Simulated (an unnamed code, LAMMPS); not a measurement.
# Glassy 48SiO2-28Al2O3-12SrO-12ZnO (mol %) (132 atoms) in motion, part 2 of 2

How do the atoms of glassy 48SiO2-28Al2O3-12SrO-12ZnO (mol %) (132 atoms) move, and what local order do they keep?

unnamed code; Kohn-Sham DFT, PBE, PAW (set soft_2), plane waves.

The cell: 19 Si, 22 Al, 5 Sr, 5 Zn and 81 O. The quench rate of 10 K/ps is many orders above laboratory rates. The starting topology of bonds comes from the classical model. Sampling is at Γ alone, for a cell whose shortest periodic width is 12 Å.

So far. Step 3 (Dynamics at 400 K): Over the second half of 110 fs the temperature averages 380 K with swings of 17 K r.m.s. The conserved energy stays within 0.051 meV/atom, peak to peak. From first frame to last Zn has the largest mean square displacement, 0.085 Å² at the end; the farthest move is 0.46 Å. The run spans 0.11 ps, too short for its means to be equilibrium values.

**4. Structure statistics late in the run**

The g(r) is a mean over the second half; what follows it is taken at the last frame.

Density 3.18 g/cm³, 12.60 Å³ an atom.

Mean of 15 frames. g(r), total and by pair (bins of 0.2 Å):

| r (Å) | total | O-O | O-Al | O-Si | O-Sr | O-Zn | Al-Al |
| --- | --- | --- | --- | --- | --- | --- | --- |
| 1.50 | 0.56 | 0.00 | 0.00 | 3.20 | 0.00 | 0.00 | 0.00 |
| 1.70 | 2.94 | 0.00 | 6.63 | 8.95 | 0.00 | 0.18 | 0.00 |
| 1.90 | 0.95 | 0.00 | 3.76 | 0.09 | 0.00 | 3.54 | 0.00 |
| 2.10 | 0.16 | 0.00 | 0.14 | 0.00 | 0.09 | 2.77 | 0.00 |
| 2.30 | 0.12 | 0.07 | 0.05 | 0.00 | 0.83 | 0.97 | 0.00 |
| 2.50 | 0.58 | 1.06 | 0.11 | 0.00 | 2.74 | 0.73 | 0.00 |
| 2.70 | 1.52 | 3.51 | 0.13 | 0.00 | 2.56 | 0.59 | 0.19 |
| 2.90 | 1.12 | 2.00 | 0.22 | 0.06 | 1.13 | 0.53 | 1.94 |
| 3.10 | 1.14 | 1.31 | 0.41 | 0.38 | 0.66 | 0.46 | 3.36 |
| 3.30 | 1.09 | 0.77 | 1.02 | 0.99 | 1.08 | 0.85 | 2.37 |
| 3.50 | 0.89 | 0.68 | 1.08 | 1.23 | 0.56 | 0.72 | 0.52 |
| 3.70 | 0.86 | 0.54 | 1.12 | 1.25 | 0.39 | 1.10 | 0.29 |
| 3.90 | 0.99 | 0.59 | 1.39 | 1.42 | 1.34 | 1.31 | 0.51 |
| 4.10 | 1.08 | 0.71 | 1.42 | 1.77 | 1.02 | 1.36 | 0.29 |
| 4.30 | 1.16 | 0.80 | 1.71 | 1.63 | 0.93 | 1.08 | 0.52 |
| 4.50 | 1.00 | 0.82 | 1.27 | 1.13 | 0.92 | 1.18 | 0.82 |
| 4.70 | 1.00 | 1.00 | 0.97 | 0.84 | 1.42 | 1.35 | 1.32 |
| 4.90 | 1.08 | 1.48 | 0.65 | 0.67 | 1.24 | 1.18 | 1.10 |
| 5.10 | 0.98 | 1.33 | 0.65 | 0.53 | 1.21 | 0.76 | 1.05 |
| 5.30 | 0.98 | 1.35 | 0.62 | 0.67 | 1.22 | 0.54 | 0.74 |
| 5.50 | 0.99 | 1.18 | 0.72 | 0.84 | 1.11 | 0.79 | 1.18 |
| 5.70 | 0.97 | 0.96 | 0.98 | 0.91 | 0.63 | 0.80 | 0.99 |

Bonds by pair of elements; cutoffs follow the first minimum of g(r), held within bounds set by covalent radii, and pairs that aren't listed don't count as bonded:

| pair A-B | cutoff (Å) | bonds | mean length (Å) | spread (Å) | shortest (Å) | B about A | A about B |
| --- | --- | --- | --- | --- | --- | --- | --- |
| O-Al | 2.27 | 91 | 1.80 | 0.076 | 1.61 | 1.12 | 4.14 |
| O-Si | 2.16 | 76 | 1.64 | 0.047 | 1.55 | 0.938 | 4 |
| O-Sr | 3.05 | 32 | 2.67 | 0.199 | 2.23 | 0.395 | 6.4 |
| O-Zn | 2.43 | 20 | 2.06 | 0.156 | 1.81 | 0.247 | 4 |

The cutoff for O-Sr falls short of the minimum of g(r), so counts run low and odd coordinations can be artefacts.

How many atoms have how many bonded neighbours:

| element | mean | 2 | 3 | 4 | 5 | 6 | 7 | 8 |
| --- | --- | --- | --- | --- | --- | --- | --- | --- |
| Al | 4.14 | 0 | 0 | 19 | 3 | 0 | 0 | 0 |
| O | 2.70 | 30 | 45 | 6 | 0 | 0 | 0 | 0 |
| Si | 4 | 0 | 0 | 19 | 0 | 0 | 0 | 0 |
| Sr | 6.4 | 0 | 0 | 0 | 1 | 2 | 1 | 1 |
| Zn | 4 | 0 | 1 | 3 | 1 | 0 | 0 | 0 |

Bond angles, per cent of each kind in bins of 5°:

| angle (°) | O-Al-O | O-Si-O | O-Sr-O | Al-O-Si | Al-O-Al |
| --- | --- | --- | --- | --- | --- |
| 50–55 | 0.0 | 0.0 | 3.4 | 0.0 | 0.0 |
| 55–60 | 0.0 | 0.0 | 7.9 | 0.0 | 0.0 |
| 60–65 | 0.0 | 0.0 | 3.4 | 0.0 | 0.0 |
| 65–70 | 0.7 | 0.0 | 2.2 | 0.0 | 0.0 |
| 70–75 | 0.0 | 0.0 | 10.1 | 0.0 | 0.0 |
| 75–80 | 0.7 | 0.0 | 6.7 | 0.0 | 0.0 |
| 80–85 | 1.4 | 0.0 | 1.1 | 0.0 | 0.0 |
| 85–90 | 4.2 | 0.0 | 7.9 | 0.0 | 0.0 |
| 90–95 | 9.7 | 0.9 | 3.4 | 0.0 | 0.0 |
| 95–100 | 4.9 | 6.1 | 7.9 | 0.0 | 3.2 |
| 100–105 | 19.4 | 17.5 | 4.5 | 0.0 | 0.0 |
| 105–110 | 18.8 | 28.9 | 5.6 | 9.4 | 12.9 |
| 110–115 | 13.9 | 28.1 | 2.2 | 3.8 | 9.7 |
| 115–120 | 9.7 | 14.0 | 3.4 | 11.3 | 16.1 |
| 120–125 | 6.9 | 4.4 | 4.5 | 7.5 | 32.3 |
| 125–130 | 4.2 | 0.0 | 4.5 | 17.0 | 3.2 |
| 130–135 | 1.4 | 0.0 | 4.5 | 3.8 | 12.9 |
| 135–140 | 2.1 | 0.0 | 2.2 | 13.2 | 9.7 |
| 140–145 | 0.0 | 0.0 | 3.4 | 11.3 | 0.0 |
| 145–150 | 0.7 | 0.0 | 1.1 | 3.8 | 0.0 |
| 150–155 | 0.0 | 0.0 | 5.6 | 1.9 | 0.0 |
| 155–160 | 0.7 | 0.0 | 2.2 | 5.7 | 0.0 |
| 160–165 | 0.0 | 0.0 | 0.0 | 3.8 | 0.0 |
| 165–170 | 0.0 | 0.0 | 1.1 | 3.8 | 0.0 |
| 170–175 | 0.0 | 0.0 | 0.0 | 3.8 | 0.0 |
| 175–180 | 0.7 | 0.0 | 1.1 | 0.0 | 0.0 |

Bond angles (no mean is given where the spread exceeds 20°):

| angle | count | mean (°) | spread (°) |
| --- | --- | --- | --- |
| O-Al-O | 144 | 109 | 14.5 |
| O-Si-O | 114 | 109 | 6.2 |
| O-Sr-O | 89 | - | - |
| Al-O-Si | 53 | 134 | 17.5 |
| Al-O-Al | 31 | 121 | 10 |

Oxygen atoms by the number of network formers (Si, P, Ge, B, Al, As, Ga) bound to them:

| network formers bound to O | O atoms | per cent |
| --- | --- | --- |
| 0 | 0 | 0 |
| 1 | 6 | 7.4 |
| 2 | 64 | 79 |
| 3 | 11 | 13.6 |

Network units: each former by its oxygen neighbours and how many of them bridge to another former:

| former | O neighbours | bridging O | atoms |
| --- | --- | --- | --- |
| Si | 4 | 3 | 4 |
| Si | 4 | 4 | 15 |
| Al | 4 | 3 | 1 |
| Al | 4 | 4 | 18 |
| Al | 5 | 4 | 1 |
| Al | 5 | 5 | 2 |

Bond length by coordination (bonds to H left out):

| element | coordination | atoms | mean bond length (Å) |
| --- | --- | --- | --- |
| Al | 4 | 19 | 1.79 |
| Al | 5 | 3 | 1.86 |
| O | 2 | 30 | 1.67 |
| O | 3 | 45 | 1.94 |
| O | 4 | 6 | 2.20 |
| Sr | 5 | 1 | 2.70 |
| Sr | 6 | 2 | 2.64 |
| Sr | 7 | 1 | 2.63 |
| Sr | 8 | 1 | 2.73 |
| Zn | 3 | 1 | 1.94 |
| Zn | 4 | 3 | 2.07 |
| Zn | 5 | 1 | 2.11 |

Rings of the network by King's shortest-path rule, up to 12 atoms, one path for each pair of neighbours; H, halogens, alkali and alkaline-earth atoms are left out, and the last column divides by all other atoms, bonded or not:

| ring size (atoms) | rings | per network atom |
| --- | --- | --- |
| 4 | 5 | 0.039 |
| 6 | 17 | 0.134 |
| 8 | 37 | 0.291 |
| 10 | 35 | 0.276 |
| 12 | 29 | 0.228 |

The O-Al-O angle averages 109° with a spread of 14°. Counting bonds to Si and Al alone, not to Zn, 79 % of the oxygens join two of these atoms and 7 % one; 14 % join three. The commonest Al unit has 4 oxygens, 4 of them shared with other formers (18 of 22 atoms). Rings of 8 atoms are the most common (30 % of those counted); sizes run from 4 to 12, where the search stops.

**5. Single point at the last frame**

The last frame is solved again with fuller output, to read the electronic structure of a thermally displaced geometry.

File input.yaml:

```yaml
crystal:
  lattice:
    - [11.8489, 0.0, 0.0]
    - [0.0, 11.8489, 0.0]
    - [0.0, 0.0, 11.8489]
  atoms:
    - { symbol: Si, position: [0.74134, 0.81932, 0.53389] }
    - { symbol: Si, position: [0.80896, 0.52676, 0.31485] }
    - { symbol: Si, position: [0.87159, 0.96819, 0.71392] }
    - { symbol: Si, position: [0.37076, 0.48483, 0.30938] }
    - { symbol: Si, position: [0.5301, 0.03141, 0.72951] }
    - { symbol: Si, position: [0.05991, 0.46602, 0.34591] }
    - { symbol: Si, position: [0.09193, 0.73622, 0.34866] }
    - { symbol: Si, position: [0.03776, 0.46451, 0.96665] }
    - { symbol: Si, position: [0.86054, 0.10084, 0.28457] }
    - { symbol: Si, position: [0.38689, 0.59622, 0.52086] }
    - { symbol: Si, position: [0.0094, 0.65994, 0.82201] }
    - { symbol: Si, position: [0.47578, 0.3574, 0.77662] }
    - { symbol: Si, position: [0.11214, 0.96649, 0.65224] }
    - { symbol: Si, position: [0.44258, 0.05027, 0.48168] }
    - { symbol: Si, position: [0.96927, 0.14588, 0.07869] }
    - { symbol: Si, position: [0.63212, 0.55863, 0.78489] }
    - { symbol: Si, position: [0.56518, 0.75814, 0.19616] }
    - { symbol: Si, position: [0.27155, 0.41735, 0.66456] }
    - { symbol: Si, position: [0.85806, 0.29622, 0.91961] }
    - { symbol: Al, position: [0.86698, 0.2402, 0.65687] }
    - { symbol: Al, position: [0.26736, 0.08069, 0.1128] }
    - { symbol: Al, position: [0.61453, 0.63689, 0.44025] }
    - { symbol: Al, position: [0.4136, 0.78605, 0.91309] }
    - { symbol: Al, position: [0.04018, 0.41129, 0.58585] }
    - { symbol: Al, position: [0.91669, 0.87663, 0.96278] }
    - { symbol: Al, position: [0.28317, 0.25837, 0.45897] }
    - { symbol: Al, position: [0.28206, 0.01194, 0.86597] }
    - { symbol: Al, position: [0.77899, 0.46899, 0.56927] }
    - { symbol: Al, position: [0.16164, 0.26536, 0.23542] }
    - { symbol: Al, position: [0.53251, 0.97515, 0.07453] }
    - { symbol: Al, position: [0.04342, 0.92582, 0.16385] }
    - { symbol: Al, position: [0.17153, 0.58162, 0.16289] }
    [... 94 atom lines left out ...]
    - { symbol: O, position: [0.16715, 0.02192, 0.76663] }
    - { symbol: O, position: [0.9493, 0.191, 0.95035] }
    - { symbol: O, position: [0.60333, 0.72124, 0.32357] }
    - { symbol: O, position: [0.34319, 0.96578, 0.49386] }
    - { symbol: O, position: [0.61829, 0.08951, 0.02906] }
    - { symbol: O, position: [0.51662, 0.87546, 0.96911] }
kpoints:
  mp_grid: { grid: [1, 1, 1] }
hamiltonian:
  xc: pbe
scf:
  occupations: { method: fixed }
output:
  forces: true
  stress: true
  populations: true
  dos:
    method: { smearing: { sigma: 0.08 } }
    de: 0.1
    projected: { site_lists: { Al: [Al], O: [O], Si: [Si], Sr: [Sr], Zn: [Zn] } }
  eigenvalues: true
  write_density: true
  write_potential: true
  volumetric_format: npy
  elf: true
```

Run with:

```
> dft run input.yaml --threads 4 --pin off --max-ram 8192MiB --backend cpu --events-out ev --progress --plain --runs-dir out
```

Numbers of over 12 decimals in the logs are rounded to 6 here.

What it wrote:

```text
[...]
Crystal: 132 atoms, lattice volume = 1663.543 Å³
Basis set: ecut = 420 eV, 32531 PW (Γ), exchange–correlation on 160×160×160 points (8 copies of the dense FFT grid, shifted against one another)
Bands: 501, of which v1, the nominal top of the filled ones, is band 369 counted from 1 (368 counted from 0)
Symmetry: 1 space group operations
[...]
k-points: 1
[...]
SCF iter   1: F=—  HF=-104335.504780 eV  |F-HF|=—  |Δ(HF+E_count)|=         —  Δρ=2.18e-3  dr2=1.40e-1  ethr=1.77e-3  ⟨swp⟩=4.0  Hψ=1921  notcnv=0  defer=130
[...]
SCF iter  10: F=-104335.501431 eV  HF=-104335.501431 eV  |F-HF|=3.77e-9  |Δ(HF+E_count)|=   8.00e-8  Δρ=1.56e-6  dr2=3.54e-8  ethr=1.36e-11  ⟨swp⟩=25.0  Hψ=5020  notcnv=0
SCF 1 converged in 10 iterations: F = -104335.501431 eV  dr2 = 3.54e-8
[...]
SCF converged after 10 iterations
Free energy (F): -104335.501431 eV
[...]
Internal energy: -104335.501431 eV  (E = F + TS)
E sigma→0 (E₀):  -104335.501431 eV
Fermi energy:    4.816685 eV
[...]
--- Forces (eV/Å), atoms counted from 1 ---
  atom   1  Si     0.03156052    -0.03333328     1.18546364
  atom   2  Si    -0.88511913     1.57748646     1.65902976
  atom   3  Si    -2.67030317     0.96297028    -0.53435921
  atom   4  Si    -0.78956151     0.39324133     0.78153003
  atom   5  Si    -3.49515845    -0.77320121    -2.05937656
  atom   6  Si     0.14351438     1.05595225    -0.25818658
  atom   7  Si    -0.60511991     0.18442112    -0.52958024
  atom   8  Si     1.27880842    -1.88720971     0.67990556
  atom   9  Si     2.70944639    -1.07527726     0.98846091
  atom  10  Si    -1.35293228     1.53100826    -1.53749989
  atom  11  Si     1.31556358     0.26625305     1.09756544
  atom  12  Si    -0.84031670     0.34423814    -1.55237578
  atom  13  Si    -0.41154272     0.78330754    -0.00225933
  atom  14  Si     0.59840843     1.09464871     0.01300657
[...]
atom 131  O     -0.57355594    -0.35671266     1.15073940
  atom 132  O     -0.05354099     0.14528347     0.16248969
  max |Σ_I F_I| component: 1.14e-4 eV/Å
--- Stress (GPa, compression-positive) ---
        3.366925       0.157049      -1.607554
        0.157056       2.623734       1.370522
       -1.607558       1.370533       2.672545
  P = ⅓ Tr σ = 2.8877 GPa (28.877 kbar)
--- Band table (eV) ---
[...]
--- Löwdin populations: 132 sites ---
  site symbol       q [e]
     0     Si      2.2822
     1     Si      2.3355
     2     Si      2.2770
[...]
131      O      6.9427
  spilling = 0.010977 (of n_electrons = 738.000000)
```

Elapsed: 45 s, on 4 threads of Arm Neoverse V1, shared host; peak memory 2.5 GiB.

Numbers from this run:

```yaml
free_energy: -104335.5014 eV
free_energy_per_atom: -790.4205 eV/atom
scf_cycles: 10
pressure: 2.888 GPa
r_m_s_force_component: 0.8564 eV/Å
longest_force: 4.13 eV/Å
fermi_energy: 4.817 eV
spacing_of_highest_filled_and_lowest_empty_level: 3.048 eV
spilling_of_the_projection: 0.01098
```

Length of the force by element:

| element | coordination | atoms | mean length of the force (eV/Å) | spread | least | most |
| --- | --- | --- | --- | --- | --- | --- |
| Al | all | 22 | 1.45 | 0.632 | 0.689 | 3.76 |
| O | all | 81 | 1.18 | 0.612 | 0.224 | 3.12 |
| Si | all | 19 | 1.93 | 0.909 | 0.825 | 4.13 |
| Sr | all | 5 | 0.653 | 0.219 | 0.281 | 0.969 |
| Zn | all | 5 | 0.704 | 0.429 | 0.221 | 1.47 |

Löwdin charges by element (they lack the spilled electrons, 0.061 e an atom on average):

| element | coordination | atoms | mean charge (e) | spread | least | most |
| --- | --- | --- | --- | --- | --- | --- |
| Al | all | 22 | 1.31 | 0.0458 | 1.23 | 1.38 |
| O | all | 81 | -0.861 | 0.0643 | -1.08 | -0.743 |
| Si | all | 19 | 1.70 | 0.0279 | 1.64 | 1.74 |
| Sr | all | 5 | 1.85 | 0.0199 | 1.82 | 1.88 |
| Zn | all | 5 | 1.51 | 0.0145 | 1.48 | 1.52 |

States in the cell by windows of 1 eV, zero at the Fermi level; the larger projections on atomic orbitals stand beside the total:

| from (eV) | to (eV) | total | O p | Zn d | O s | Sr p |
| --- | --- | --- | --- | --- | --- | --- |
| -18 | -17 | 63.2 | 0.4 | 0.1 | 49.5 | 0.9 |
| -17 | -16 | 22.1 | 0.2 | 0.1 | 17.0 | 1.3 |
| -16 | -15 | 20.0 | 0.3 | 0.0 | 1.9 | 17.4 |
| -15 | -14 | 11.2 | 0.3 | 0.0 | 1.2 | 9.4 |
| -14 | -10 | 0.0 | 0.0 | 0.0 | 0.0 | 0.0 |
| -10 | -9 | 1.9 | 1.3 | 0.0 | 0.1 | 0.0 |
| -9 | -8 | 12.9 | 8.7 | 0.1 | 0.7 | 0.0 |
| -8 | -7 | 17.4 | 11.9 | 0.3 | 0.9 | 0.0 |
| -7 | -6 | 39.4 | 27.0 | 3.5 | 0.8 | 0.0 |
| -6 | -5 | 75.9 | 40.6 | 24.0 | 1.1 | 0.0 |
| -5 | -4 | 76.4 | 49.9 | 14.5 | 1.7 | 0.1 |
| -4 | -3 | 78.5 | 65.3 | 2.8 | 1.9 | 0.1 |
| -3 | -2 | 95.6 | 85.9 | 2.1 | 1.3 | 0.1 |
| -2 | -1 | 95.4 | 89.0 | 1.6 | 0.7 | 0.1 |
| -1 | 0 | 41.2 | 38.7 | 0.6 | 0.3 | 0.0 |
| 0 | 1 | 1.5 | 1.4 | 0.0 | 0.0 | 0.0 |
| 1 | 2 | 0.0 | 0.0 | 0.0 | 0.0 | 0.0 |
| 2 | 3 | 0.1 | 0.0 | 0.0 | 0.0 | 0.0 |
| 3 | 4 | 2.9 | 0.3 | 0.0 | 0.6 | 0.0 |
| 4 | 5 | 6.7 | 1.1 | 0.0 | 0.9 | 0.0 |

The curve was stored every 0.10 eV, coarse against its broadening of 0.08 eV, so these counts are rough.

With fixed occupations the program's Fermi level is the highest filled level; weight inside the gap is the broadening of levels at its edges.

Between -26 and -18 eV lie 76 more states.

The levels nearest the highest filled one (over half full), pooled over k-points and spins:

| level less the highest filled one (eV) | occupation |
| --- | --- |
| -0.289 | 2 |
| -0.272 | 2 |
| -0.221 | 2 |
| -0.180 | 2 |
| -0.164 | 2 |
| 0 | 2 |
| 3.05 | 0 |
| 3.96 | 0 |
| 4.34 | 0 |
| 4.69 | 0 |
| 4.93 | 0 |
| 5.03 | 0 |

ELF in the ab plane at fractional z = 0.062, with atoms of Si and Al and Sr and O within 0.2 Å of it. It is the smooth field of the valence electrons, not physical close to the nuclei.

Values, 13 rows by 16 columns, each cell a mean:
```
0.42 0.17 0.08 0.11 0.05 0.05 0.15 0.17 0.08 0.07 0.08 0.02 0.14 0.14 0.40 0.60
0.70 0.73 0.23 0.05 0.05 0.03 0.03 0.25 0.42 0.14 0.04 0.19 0.72 0.72 0.38 0.27
0.76 0.67 0.25 0.39 0.19 0.03 0.03 0.06 0.10 0.10 0.08 0.25 0.78 0.69 0.51 0.28
0.17 0.14 0.53 0.82 0.62 0.06 0.08 0.07 0.19 0.68 0.69 0.17 0.27 0.38 0.15 0.03
0.41 0.33 0.25 0.54 0.35 0.07 0.38 0.34 0.28 0.79 0.72 0.20 0.69 0.64 0.62 0.09
0.74 0.71 0.48 0.10 0.05 0.03 0.14 0.19 0.22 0.24 0.16 0.10 0.76 0.61 0.61 0.31
0.64 0.62 0.25 0.04 0.05 0.11 0.07 0.50 0.73 0.69 0.21 0.01 0.17 0.28 0.17 0.19
0.14 0.15 0.19 0.08 0.32 0.77 0.60 0.42 0.73 0.74 0.26 0.01 0.01 0.29 0.74 0.53
0.05 0.09 0.20 0.07 0.30 0.76 0.70 0.11 0.27 0.18 0.04 0.13 0.09 0.13 0.50 0.41
0.13 0.20 0.07 0.03 0.09 0.11 0.07 0.01 0.01 0.04 0.08 0.19 0.18 0.04 0.06 0.10
0.34 0.55 0.18 0.08 0.13 0.09 0.03 0.02 0.10 0.31 0.22 0.11 0.06 0.10 0.19 0.19
0.33 0.18 0.08 0.38 0.30 0.13 0.27 0.17 0.31 0.76 0.74 0.31 0.03 0.07 0.26 0.42
0.72 0.16 0.06 0.16 0.13 0.21 0.53 0.46 0.18 0.67 0.66 0.27 0.01 0.10 0.66 0.64
```
Columns run along a (11.8 Å), rows up along b (11.8 Å). Atoms in or near the plane, at fractional coordinates: Si at (0.97, 0.15), Al at (0.53, 0.98), Sr at (0.83, 0.60), O at (0.53, 0.45), O at (0.82, 0.82), O at (0.97, 0.01), O at (0.06, 0.55).

Electrostatic potential energy in the ab plane at fractional z = 0.062, with atoms of Si and Al and Sr and O within 0.2 Å of it. With pseudopotentials it is smooth inside the atoms' cores, unlike the true potential.

Ten even steps from '0' (-38 eV) to '9' (11 eV), each cell a mean:
```
589999999999998657756899999999732
888999999999998755567999999999988
756899999999999987789999998788888
401688889999999999999999972038898
745876778999999999999999971038999
999876678999999999999999997789999
999988547999999999976799998889999
999999878999999998842489875457899
999999999999999976655798740002789
844688889999999865557898720001689
400288889999999875567898751014789
732589899999999986678999887677899
888999999887789840059999999999999
888999998763468840159999999999999
999999998620037887799999999999899
999999998741147899999999999999999
999999999876778899999999999999999
999999999998889999999989999999999
789999999999999999998878899998765
268999999999999999998877899997400
058999877678999999986688999987200
478999865568999999841289999998622
589999865568999877754599999999732
289999987788998756657999999999500
```
Columns run along a (11.8 Å; values clipped at the 3rd and 97th percentile), rows up along b (11.8 Å). Atoms in or near the plane, at fractional coordinates: Si at (0.97, 0.15), Al at (0.53, 0.98), Sr at (0.83, 0.60), O at (0.53, 0.45), O at (0.82, 0.82), O at (0.97, 0.01), O at (0.06, 0.55).

Mean Löwdin charges: Al +1.31, O -0.86, Si +1.70, Sr +1.85, Zn +1.51 e (they miss 1.1 % of the electrons, so they add up to more than the cell's charge).

The surroundings of Si5, which bears the longest force, nearest first, numbered as they follow in the input and with coordinates relative to it.

| atom | x | y | z | distance (Å) | bonds | Löwdin charge (e) | Fx | Fy | Fz (eV/Å) |
| --- | --- | --- | --- | --- | --- | --- | --- | --- | --- |
| Si5 | 0.00 | 0.00 | 0.00 | 0.00 | 4 | 1.72 | -3.50 | -0.77 | -2.06 |
| O113 | 1.19 | 0.64 | 0.76 | 1.55 | 2 | -0.83 | 1.74 | 1.97 | 1.33 |
| O66 | 0.34 | -1.55 | -0.18 | 1.60 | 3 | -0.86 | -0.48 | -0.98 | -0.93 |
| O118 | -1.41 | 0.09 | 0.86 | 1.65 | 2 | -0.84 | -0.26 | 0.31 | 0.16 |
| O116 | -0.36 | 0.74 | -1.55 | 1.75 | 3 | -0.80 | 0.68 | -0.65 | 1.22 |
| Al37 | 0.95 | 1.69 | 2.15 | 2.90 | 4 | 1.34 | 1.27 | 0.92 | -0.95 |
| Si14 | -1.04 | 0.22 | -2.94 | 3.12 | 4 | 1.70 | 0.60 | 1.09 | 0.01 |
| Al39 | -0.34 | -3.12 | -0.84 | 3.25 | 5 | 1.28 | 1.36 | 0.50 | 1.10 |
| O112 | 2.81 | -1.45 | -1.08 | 3.34 | 2 | -0.77 | 0.85 | -0.75 | -0.37 |
| Al27 | -2.94 | -0.23 | 1.62 | 3.36 | 4 | 1.27 | 0.33 | -0.94 | -0.44 |
| O132 | -0.16 | -1.85 | 2.84 | 3.39 | 3 | -0.94 | -0.05 | 0.15 | 0.16 |
| O64 | -0.29 | 2.88 | 1.78 | 3.39 | 3 | -0.88 | -0.14 | -0.39 | 1.24 |
| O107 | -0.44 | 3.35 | -0.91 | 3.50 | 2 | -0.97 | 1.18 | 0.31 | -0.09 |
| Sr46 | 1.81 | -2.57 | 1.73 | 3.59 | 7 | 1.88 | 0.48 | 0.22 | -0.37 |
| O68 | -1.67 | -3.16 | 0.44 | 3.60 | 3 | -0.94 | -0.20 | -0.02 | -0.46 |
| O130 | -2.21 | -0.78 | -2.79 | 3.65 | 2 | -0.85 | -1.20 | -1.24 | 0.16 |
| O131 | 1.04 | 0.69 | 3.55 | 3.76 | 3 | -0.94 | -0.57 | -0.36 | 1.15 |

The column of bonds counts only the pairs O-Al within 2.27 Å, O-Si within 2.16 Å, O-Sr within 3.05 Å, O-Zn within 2.43 Å; other neighbours, such as metal atoms beside each other in a compound, aren't counted, and periodic images can show an atom twice.

**6. Summary of results**

- mean temperature, second half: 380.1 K
- temperature swing, second half: 17.2 K
- slope of the conserved energy against time, by least squares: 0.1012 meV/atom/ps
- free energy per atom: -790.4205 eV/atom
- pressure: 2.888 GPa
- r.m.s. force component: 0.8564 eV/Å
- gap (highest filled to lowest empty level): 3.048 eV
- wall time of the 2 DFT runs: 26 min

What this shows: Over the second half of 110 fs the temperature averages 380 K with swings of 17 K r.m.s. The conserved energy stays within 0.051 meV/atom, peak to peak. The run spans 0.11 ps, too short for its means to be equilibrium values. Counting bonds to Si and Al alone, not to Zn, 79 % of the oxygens join two of these atoms and 7 % one; 14 % join three. Between filled and empty levels lie 3.05 eV (at Γ alone); a semilocal functional tends to put such gaps too low. In a disordered cell it changes from sample to sample, and tail or defect levels can set it.

What to keep in mind: The pressure of 2.9 GPa is that of one thermal frame at a volume set beforehand, without the kinetic term.

[Logs are printed without paths, hosts, clocks, repeated set-up lines and the standing remarks that a program may print on its own settings, such as how far it seeks lower states.]

[Hosts, paths, dates, database ids (printed as entryN), source tags and the programs' standing remarks are cut or masked in the printed files.]
